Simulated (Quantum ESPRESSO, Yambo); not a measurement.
SnS2 (1T monolayer), treated twice.

The cell holds 3 atoms: 1 Sn and 2 S. Its edges and angles: a = 3.705 Å, b = 3.705 Å, c = 15.000 Å, α = 90.0°, β = 90.0°, γ = 120.0°. Vacuum lies along c.

```xyz
3
Lattice="3.7050 0.0000 0.0000 -1.8525 3.2086 0.0000 0.0000 0.0000 15.0000" Properties=species:S:1:pos:R:3
Sn    0.0000    0.0000    7.5000
S     0.0000    2.1391    8.9803
S     1.8525    1.0695    6.0197
```

The structure was relaxed with PBE. The runs that relaxed it are not among those shown.

The first (Yambo, G0W0 on PBE, norm-conserving files, 6×6×1 mesh, 123 bands, screening to 129.3 eV, Godby-Needs plasmon pole) moved the gap on the mesh from 1.56 eV to 2.86 eV.

Q: What gap does the second give (Yambo, G0W0 on PBE, norm-conserving files, 6×6×1 mesh, 250 bands, screening to 163.3 eV, Godby-Needs plasmon pole)?

2.84 eV, that is −0.02 eV from the first. More bands and a higher cutoff deepen the correlation part, unequally for the two edges.

In the G0W0 run levels were corrected at 3 k points alone, so a gap called «on the mesh» is the least over those, and an edge elsewhere would be missed.

The norm-conserving file of at least one element keeps a d shell over frozen s and p shells of the same row. Exchange with those shells is missing from the self-energy, an error of 0.3 to 0.9 eV in cases checked, whose sign depends on which edge lies on those atoms.

Wall times in the study that this comes from, which may hold more runs than are used here (PBE, SnS2, 3 atoms, cutoff 64 Ry), all on 4 MPI ranks of Arm Neoverse V1, shared host:

| program | run | k-mesh | bands | wall time |
| --- | --- | --- | --- | --- |
| Quantum ESPRESSO's pw.x | SCF | 9×9×1 | – | 13 s |
| Quantum ESPRESSO's pw.x | states at fixed density | 6×6×1 | 250 | 69 s |

Each time is that of one step. Some steps read the files of earlier runs, which need not all be listed here.

[Paths, hosts, dates, memory and timing lines, banners, echoed tables and standing remarks are left out of the program output.]

[Logs are printed without paths, hosts, clocks, repeated set-up lines and the standing remarks that a program may print on its own settings, such as how far it seeks lower states.]

[Runs of the session that timed out or met a known fault of the program may be left out.]

[Hosts, paths, dates, database ids (printed as entryN), source tags and the programs' standing remarks are cut or masked in the printed files.]

[This study's Quantum ESPRESSO runs used version 7.5.]
